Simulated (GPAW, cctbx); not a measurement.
# Reading charge transfer from structure factors

KFeCu2Cl6, Fm-3m (no. 225), a = 10.4556 Å, b = 10.4556 Å, c = 10.4556 Å, α = 90.00°, β = 90.00°, γ = 90.00°.

```
atom  mult.    x    y       z
 Cu1      8  1/4  3/4     3/4
 Fe1      4    0    0       0
  K1      4  1/2    0       0
 Cl1     24    0    0  0.7732
```

The start was made by putting kin elements into a known structure type; the compound need not exist, or be stable, in this form.

Absolute values of the static structure factors of the conventional cell from DFT (PBE, GPAW) against free spherical atoms, in electrons:

```csv
hkl,d (Å),free atoms,crystal
111,6.037,83.13,82.94
020,5.228,73.62,76.87
022,3.697,255.57,252.51
131,3.152,11.80,11.26
222,3.018,354.27,356.50
040,2.614,605.10,606.74
133,2.399,41.36,41.94
042,2.338,29.59,29.63
242,2.134,207.32,207.85
333,2.012,84.92,85.53
```

**Question.** Which way does charge move, and which reflections show it best?

Project each element's phase sum on the total phase. |F| rises if density moves to atoms that scatter in phase and falls if it moves to atoms that scatter against it; the rule is for low angles, since changes of shape take over beyond. Where all elements are in phase the terms compete, and the compactness of the donor's and the acceptor's density matters too.

| hkl | Cu in phase | Fe in phase | K in phase | Cl in phase | change (e) | (%) |
| --- | --- | --- | --- | --- | --- | --- |
| 111 | 0.0 | +4.0 | -4.0 | +3.5 | -0.19 | -0.2 |
| 020 | -8.0 | +4.0 | +4.0 | +8.3 | +3.26 | +4.4 |
| 022 | +8.0 | +4.0 | +4.0 | -7.3 | -3.06 | -1.2 |
| 131 | 0.0 | +4.0 | -4.0 | -1.1 | -0.54 | -4.6 |
| 222 | +8.0 | -4.0 | -4.0 | +23.0 | +2.23 | +0.6 |
| 040 | +8.0 | +4.0 | +4.0 | +22.7 | +1.65 | +0.3 |
| 133 | 0.0 | -4.0 | +4.0 | +5.6 | +0.58 | +1.4 |
| 042 | -8.0 | +4.0 | +4.0 | +7.0 | +0.05 | +0.2 |

Low-angle reflections that set elements apart and change by more than 0.05 e: 111, 020, 022, 131, 222 and 133 (042 hardly moves and tells little). The signs fit a gain of density on Cl and a loss on Cu, Fe and K. The best witness is 131, -4.6 %, where Cl enters with -1.1. The real-space density agrees: Voronoi charges Cu +0.56, Fe +0.30, K +0.06, Cl -0.25 e. The shortest bond, Fe–Cl, has Δρ = +0.07 e/Å³ at its midpoint. Limits: a ferromagnetic start is the only order tried, and the real ground state may be antiferromagnetic or insulating; no Hubbard U on Cu and Fe.

Run times and hardware (KFeCu2Cl6), on shared hosts:

| program | run | level | atoms | k-mesh | cutoff | hardware | wall time |
| --- | --- | --- | --- | --- | --- | --- | --- |
| GPAW | relaxation | PBE, spin-polarised | 10 | 3×3×3 | 570 eV | 4 MPI ranks of Arm Neoverse V1 | 2.1 min |
| GPAW | SCF and density | PBE, spin-polarised | 10 | 3×3×3 | 450 eV | 4 MPI ranks of Arm Neoverse V1 | 53 s |
| cctbx | structure factors | – | – | – | – | 1 thread of Arm Neoverse V1 | 0.4 s |

Each time is that of one step. Some steps read the files of earlier runs, which need not all be listed here.

[Outputs are excerpts: Python notices, other lines and further rows are left out; steps that failed or that the build refused (PBEsol, TPSS) are not shown.]

[Logs are printed without paths, hosts, clocks, repeated set-up lines and the standing remarks that a program may print on its own settings, such as how far it seeks lower states.]
